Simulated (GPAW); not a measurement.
# zinc-blende (GaAs)₁₋ₓ(InAs)ₓ at x = 0.75: the As K absorption edge

Aim: the As K edge in zinc-blende (GaAs)₁₋ₓ(InAs)ₓ at x = 0.75, one member of a composition series.

Calculated with GPAW 26.7.0; X-ray absorption from dipole matrix elements to empty bands, plane-wave PAW LDA.

**1. The structure**

The cell holds 16 atoms: 6 In, 8 As and 2 Ga. Cell: a = 8.424 Å, b = 8.424 Å, c = 8.424 Å, α = 60.0°, β = 60.0°, γ = 60.0°. 16-atom zinc-blende cell, 6 of 8 Ga sites taken by In at random, lattice constants typed for the ends and interpolated (Vegard).

**2. Relaxation**

The cell was built by hand, so its atoms are relaxed first: near-edge features follow bond lengths closely.

relax.py reads:

```python
import numpy as np
from ase import Atoms
from ase.parallel import parprint, paropen
from gpaw import GPAW, PW, FermiDirac, Mixer, MixerDif, setup_paths
from ase.optimize import BFGS

atoms = Atoms('InAsInAsInAsInAsInAsInAsGaAsGaAs',
    cell=[[0, 5.95675, 5.95675],
     [5.95675, 0, 5.95675],
     [5.95675, 5.95675, 0]],
    scaled_positions=[[0.001678, 0.003294, 0.998763],
     [0.123705, 0.12809, 0.120905],
     [0.99982, 0.999742, 0.50384],
     [0.122849, 0.125271, 0.625894],
     [0.998436, 0.499576, 0.000843],
     [0.1209, 0.622705, 0.126402],
     [0.002738, 0.496948, 0.502191],
     [0.125844, 0.625095, 0.625765],
     [0.499511, 0.001632, 0.001392],
     [0.624469, 0.129713, 0.127036],
     [0.502789, 0.000863, 0.497768],
     [0.624582, 0.126437, 0.62437],
     [0.499345, 0.501631, 0.997001],
     [0.62765, 0.626166, 0.126025],
     [0.500508, 0.50163, 0.500216],
     [0.626811, 0.624311, 0.625455]],
    pbc=True)
atoms.calc = GPAW(legacy_gpaw=True, mode=PW(400, force_complex_dtype=True), xc='LDA', setups={},
    kpts={'size': (3, 3, 3), 'gamma': True}, occupations=FermiDirac(0.08),
    charge=0, mixer=Mixer(0.1, 5, 50), maxiter=150,
    convergence={'density': 0.0001, 'eigenstates': 1e-6}, txt='relax.txt')
steps = []
opt = BFGS(atoms, logfile='-')
opt.attach(lambda: steps.append([atoms.get_potential_energy(), float(np.linalg.norm(atoms.get_forces(), axis=1).max())]))
done = opt.run(fmax=0.05, steps=30)
out = dict(done=bool(done), steps=steps, frac=atoms.get_scaled_positions().tolist())
import json
with paropen('out.json', 'w') as f:
    json.dump(out, f)
```

Run with:

```
OMP_NUM_THREADS=1 mpirun -n 4 gpaw python relax.py
```

Numbers of over 12 decimals in the logs are rounded to 6 here.

The program printed:

```text
Input parameters:
  convergence: {density: 0.0001,
                eigenstates: 1e-06}
  kpts: {gamma: True,
         size: (3, 3, 3)}
  maxiter: 150
  mixer: {backend: pulay,
          beta: 0.1,
          method: separate,
          nmaxold: 5,
          weight: 50}
  mode: {ecut: 400.0,
         force_complex_dtype: True,
         name: pw}
  occupations: {fixmagmom: False,
                name: fermi-dirac,
[...]
Fermi level: 4.62768

No gap
No difference between direct/indirect transitions

Forces in eV/Ang:
[...]
14 Ga   -0.00231   -0.00676    0.02109
 15 As    0.00898   -0.00233   -0.00341
Step     Time          Energy          fmax
BFGS:    0 02:09:59      -73.191404        1.288873
BFGS:    1 02:10:31      -73.288320        1.087595
BFGS:    2 02:11:11      -73.539634        0.227389
BFGS:    3 02:11:36      -73.543236        0.178995
BFGS:    4 02:12:08      -73.550407        0.036784
[key lines of the parts left out:]
Converged after 8 iterations.
Dipole moment: (-24.558041, -23.854677, -21.960026) |e|*Ang
Free energy:    -73.550407
```

Elapsed: 3.2 min, on 4 MPI ranks of Arm Neoverse V2, shared host; peak memory 0.37 GiB; 13 min of CPU time.

In 4 steps the energy fell by 359 meV (energies extrapolated to zero smearing) and the largest force to 0.037 eV/Å. Atom 14 (As; the text counts from 1, the script from 0) is among those that moved most, by 0.13 Å.

**3. Ground state of the crystal**

A plain self-consistent run shows whether there is a gap, which decides the set-up of the core-hole run.

scf.py reads:

```python
import numpy as np
from ase import Atoms
from ase.parallel import parprint, paropen
from gpaw import GPAW, PW, FermiDirac, Mixer, MixerDif, setup_paths
from gpaw.test import gen
setup_paths.insert(0, '.')
gen('As', name='nch1s', xcname='LDA', corehole=(1, 0, 0), write_xml=True)
from gpaw.mpi import world
world.barrier()

atoms = Atoms('InAsInAsInAsInAsInAsInAsGaAsGaAs',
    cell=[[0, 5.95675, 5.95675],
     [5.95675, 0, 5.95675],
     [5.95675, 5.95675, 0]],
    scaled_positions=[[0.9998045, 0.9997853, 0.0007921],
     [0.1251687, 0.1251181, 0.1253615],
     [0.9990376, 0.0000887, 0.5008943],
     [0.1258221, 0.1240745, 0.6254034],
     [0.9984261, 0.5009549, 0.9998414],
     [0.1373365, 0.620742, 0.121038],
     [0.0012235, 0.499781, 0.5007151],
     [0.1398168, 0.6209956, 0.6203044],
     [0.5009655, 0.0015429, 0.0007943],
     [0.620671, 0.1416212, 0.1201704],
     [0.501909, 0.9998994, 0.4996512],
     [0.6200984, 0.1398486, 0.6211538],
     [0.497956, 0.5028953, 0.9999381],
     [0.6149947, 0.6182492, 0.1339924],
     [0.5007219, 0.5007306, 0.5003094],
     [0.6176572, 0.6167748, 0.6335371]],
    pbc=True)
atoms.calc = calc = GPAW(legacy_gpaw=True, mode=PW(400, force_complex_dtype=True), xc='LDA', setups={5: 'nch1s'},
    kpts={'size': (2, 2, 2), 'gamma': True}, occupations=FermiDirac(0.05),
    charge=0, mixer=Mixer(0.1, 5, 50), maxiter=150,
    convergence={'density': 0.0001, 'eigenstates': 1e-6}, txt='scf.txt')
energy = atoms.get_potential_energy() + calc.get_reference_energy()
ef = calc.get_fermi_level()
out = dict(energy=energy, fermi=ef, forces=atoms.get_forces().tolist())
parprint(f'all-electron energy {energy:.4f} eV, Fermi level {ef:.4f} eV')
ev = np.array([[calc.get_eigenvalues(k, s) for k in range(len(calc.get_ibz_k_points()))] for s in range(calc.get_number_of_spins())])
out['homo'], out['lumo'], out['counts'] = ev[ev < ef].max(), ev[ev > ef].min(), sorted(set((ev < ef).sum((0, 2)).tolist()))
out['filled'] = (ev[:, 0] < ef).sum(1).tolist()
import json
with paropen('out.json', 'w') as f:
    json.dump(out, f)
```

Run with:

```
OMP_NUM_THREADS=1 mpirun -n 4 gpaw python scf.py
```

The program printed:

```text
Input parameters:
  convergence: {density: 0.0001,
                eigenstates: 1e-06}
  kpts: {gamma: True,
         size: (2, 2, 2)}
  maxiter: 150
  mixer: {backend: pulay,
          beta: 0.1,
          method: separate,
          nmaxold: 5,
          weight: 50}
  mode: {ecut: 400.0,
         force_complex_dtype: True,
         name: pw}
  occupations: {fixmagmom: False,
                name: fermi-dirac,
                width: 0.05}
  setups: {5: nch1s}

Initialize ...

[... PAW data sets ...]

Reference energy: -1555981.117318  # eV

Spin-paired calculation

[... convergence settings ...]
Symmetries present (total): 1
  [... symmetry matrices ...]

8 k-points: 2 x 2 x 2 Monkhorst-Pack grid + [1/4,1/4,1/4]
8 k-points in the irreducible part of the Brillouin zone
       k-points in crystal coordinates                weights
   0:     0.00000000    0.00000000    0.00000000          1/8
   1:     0.00000000    0.00000000    0.50000000          1/8
   2:     0.00000000    0.50000000    0.00000000          1/8
   3:     0.00000000    0.50000000    0.50000000          1/8
   4:     0.50000000    0.00000000    0.00000000          1/8
   5:     0.50000000    0.00000000    0.50000000          1/8
   6:     0.50000000    0.50000000    0.00000000          1/8
   7:     0.50000000    0.50000000    0.50000000          1/8

Wave functions: Plane wave expansion
  Cutoff energy: 400.000 eV
  Number of coefficients (min, max): 7672, 7727
  Pulay-stress correction: 0.000000 eV/Ang^3 (de/decut=0.000000)
  Using FFTW library
  Wavefunction extrapolation:
    Improved wavefunction reuse through dual PAW basis

Occupation numbers: Fermi-Dirac:
  width: 0.0500  # eV

Eigensolver
   Davidson(niter=2)

Densities:
  Coarse grid: 40*40*40 grid
  Fine grid: 80*80*80 grid
  Total Charge: 0.000000

Density mixing:
  Method: separate
  Backend: pulay
  Linear mixing parameter: 0.1
  old densities: 5
  Width of damping distribution: 1.1
  Damping of long wavelength oscillations: 50

[... Hamiltonian set-up ...]
Number of atoms: 16
Number of atomic orbitals: 94
Number of bands in calculation: 79
Number of valence electrons: 124
Bands to converge: occupied

... initialized

Initializing position-dependent things.

Density initialized from atomic densities
Creating initial wave functions:
  79 bands from LCAO basis set

                         In         In

                                In
                             As
                   In             Ga
                    As
                         Ga
                      As

             As            As
                  As
        In             In
                    As

           As

Atomic positions and initial magnetic moments

Positions:
   0 In     5.960189    5.960304   11.911057    ( 0.0000,  0.0000,  0.0000)
   1 As     1.492044    1.492346    1.490896    ( 0.0000,  0.0000,  0.0000)
   2 In     2.984230    8.934719    5.951546    ( 0.0000,  0.0000,  0.0000)
   3 As     4.464452    4.474862    1.488572    ( 0.0000,  0.0000,  0.0000)
   4 In     8.939868   11.903180    8.931438    ( 0.0000,  0.0000,  0.0000)
   5 As     4.418598    1.539072    4.515684    ( 0.0000,  0.0000,  0.0000)
   6 In     5.959705    2.989923    2.984359    ( 0.0000,  0.0000,  0.0000)
[...]
13 As     4.480915    4.461529    7.346126    ( 0.0000,  0.0000,  0.0000)
  14 Ga     5.962945    5.962893    5.965402    ( 0.0000,  0.0000,  0.0000)
  15 As     7.447795    7.453052    7.353203    ( 0.0000,  0.0000,  0.0000)

Unit cell:
           periodic     x           y           z      points  spacing
  1. axis:    yes    0.000000    5.956750    5.956750    40     0.1720
  2. axis:    yes    5.956750    0.000000    5.956750    40     0.1720
  3. axis:    yes    5.956750    5.956750    0.000000    40     0.1720

  Lengths:   8.424117   8.424117   8.424117
  Angles:   60.000000  60.000000  60.000000

Effective grid spacing dv^(1/3) = 0.1876

iter:   1   -74.500471
iter:   2   -73.795386   -2.10  -1.11
iter:   3   -72.627287   -1.68  -1.17
iter:   4   -72.563524   -3.04  -1.54
iter:   5   -72.533568   -2.89  -1.70
iter:   6   -72.511176c  -3.14  -2.26
iter:   7   -72.504048c  -4.23  -2.42
iter:   8   -72.503784c  -4.63  -2.74
iter:   9   -72.503317c  -4.53  -2.92
iter:  10   -72.503015c  -5.75  -3.30
iter:  11   -72.502999c  -5.55  -3.59
iter:  12   -72.502951c  -6.06c -3.46
iter:  13   -72.502943c  -6.74c -3.87
iter:  14   -72.502942c  -7.83c -4.14c

Converged after 14 iterations.

Dipole moment: (-24.413394, -23.711609, -21.843842) |e|*Ang

Energy contributions relative to reference atoms: (reference = -1555981.117318)

Kinetic:       +198.226187
Potential:     -181.182535
External:        +0.000000
XC:             -91.320679
Entropy (-ST):   -0.023151
Local:           +1.785661
SIC:             +0.000000
--------------------------
Free energy:    -72.514517
Extrapolated:   -72.502942

Showing only first 2 kpts
 Kpt  Band  Eigenvalues  Occupancy
  0    60      4.56278    1.52352
  0    61      4.57831    1.40191
  0    62      4.61339    1.07500
  0    63      5.20730    0.00002

  1    60      3.99773    1.99999
  1    61      4.00015    1.99999
  1    62      5.62731    0.00000
  1    63      5.63048    0.00000

Fermi level: 4.62090

No gap
No difference between direct/indirect transitions

Forces in eV/Ang:
  0 In    0.00241   -0.00734   -0.05609
  1 As    0.01521   -0.00184    0.01928
  2 In   -0.00644   -0.00460   -0.04915
  3 As    0.00337    0.00847    0.03363
  4 In    0.05442   -0.04020    0.00211
  5 As   -0.02519    0.02046    0.01697
  6 In    0.05024   -0.05906   -0.00694
[...]
13 As   -0.01103    0.01063   -0.02495
 14 Ga   -0.00209   -0.00727    0.05267
 15 As    0.00823    0.00001   -0.03922
Scalar-relativistic atomic LDA calculation for As (Arsenic, Z=33)
Core hole in 1s state (1s occupation: 2.0)
600 radial gridpoints.
|------------------------------------------------|
|------------------------------------------------|
[... the atom generator's iteration count ...]

Energy contributions:
-------------------------
Kinetic:    +2298.810624
XC:           -80.495842
Potential:  -4475.454781
-------------------------
Total:      -2257.139999

state      eigenvalue         ekin         rmax
-----------------------------------------------
1s^2.0 :  -429.649646   549.714764        0.030
2s^2.0 :   -54.524652   106.313752        0.170
2p^6.0 :   -47.885737   103.662753        0.136
3s^2.0 :    -6.960589    24.669262        0.522
3p^6.0 :    -4.903404    22.221985        0.521
3d^10.0:    -1.502997    17.049353        0.475
4s^2.0 :    -0.539904     3.098002        1.606
4p^3.0 :    -0.196323     1.805704        1.971
-----------------------------------------------
(units: Bohr and Hartree)

Generating PAW setup
Kinetic energy of the core from tauc = 2313.918695
Cutoffs:
rc(s)=2.000
rc(p)=2.000
rc(d)=2.000
rc(vbar)=1.800
rc(comp)=2.000
rc(nct)=2.000

Kinetic energy of the core states: 2287.197508
Charge: 0.0
Core electrons: 28.0
Valence electrons: 5.0
Pseudo-core charge: 1.220635
Shape function alpha=2.500
Pseudo-electron charge 6.693983
state    eigenvalue         norm
--------------------------------
4s(2) :    -0.539904     1.201804
*s    :     0.460096
4p(3) :    -0.196323     1.023247
*p    :     0.803677
*d    :     0.000000
--------------------------------

Diagonalizing with gridspacing h=0.050

state   all-electron     PAW
-------------------------------
4s:      -0.539904    -0.540221
4p:      -0.196323    -0.196570
*d:                    0.036990
*f:                    0.071517
-------------------------------
all-electron energy -1556053.6203 eV, Fermi level 4.6209 eV
```

Elapsed: 33 s, on 4 MPI ranks; peak memory 0.35 GiB.

The mesh shows no gap, so the system is treated as a metal and the core electron is put at the Fermi level (neutral cell).

**4. Cell without a hole, the energy reference**

The photon energy needs a difference of total energies, so the cell and mesh of the coming hole run are first run without a hole.

scf.py, as its differences from that of step 3:

```diff
@@ -32,3 +32,3 @@
 atoms.calc = calc = GPAW(legacy_gpaw=True, mode=PW(400, force_complex_dtype=True), xc='LDA', setups={5: 'nch1s'},
-    kpts={'size': (2, 2, 2), 'gamma': True}, occupations=FermiDirac(0.05),
+    kpts={'size': (3, 3, 3), 'gamma': True}, occupations=FermiDirac(0.1),
     charge=0, mixer=Mixer(0.1, 5, 50), maxiter=150,
```

The program printed:

```text
Input parameters:
  convergence: {density: 0.0001,
                eigenstates: 1e-06}
  kpts: {gamma: True,
         size: (3, 3, 3)}
  maxiter: 150
  mixer: {backend: pulay,
          beta: 0.1,
          method: separate,
          nmaxold: 5,
          weight: 50}
  mode: {ecut: 400.0,
         force_complex_dtype: True,
         name: pw}
  occupations: {fixmagmom: False,
                name: fermi-dirac,
[...]
4s(2) :    -0.539904     1.201804
*s    :     0.460096
4p(3) :    -0.196323     1.023247
*p    :     0.803677
*d    :     0.000000
--------------------------------

Diagonalizing with gridspacing h=0.050

state   all-electron     PAW
-------------------------------
4s:      -0.539904    -0.540221
4p:      -0.196323    -0.196570
*d:                    0.036990
*f:                    0.071517
-------------------------------
all-electron energy -1556054.6598 eV, Fermi level 4.6655 eV
[key lines of the parts left out:]
Converged after 13 iterations.
Dipole moment: (-24.557180, -23.854522, -21.960515) |e|*Ang
Free energy:    -73.554867
Fermi level: 4.66551
```

It took 57 s on 4 MPI ranks; peak memory 0.37 GiB; 3.8 min of CPU time.

Reference energy: -1556054.660 eV with the cores included.

(Part 1 of 3 ends here.)

[Banner, clock and machine lines of the logs are left out without a mark of their own.]

[Logs are printed without paths, hosts, clocks, repeated set-up lines and the standing remarks that a program may print on its own settings, such as how far it seeks lower states.]

[Hosts, paths, dates, database ids (printed as entryN), source tags and the programs' standing remarks are cut or masked in the printed files.]

[Lists of maxima count a maximum above −3 eV only where it reaches 4 % of the highest in the window and stands out from its surroundings by 2 % of it (1.5 % where it reaches 55 %); shoulders and weaker maxima are passed over, and of the rest the first, up to two pre-edge ones and the few strongest are named.]
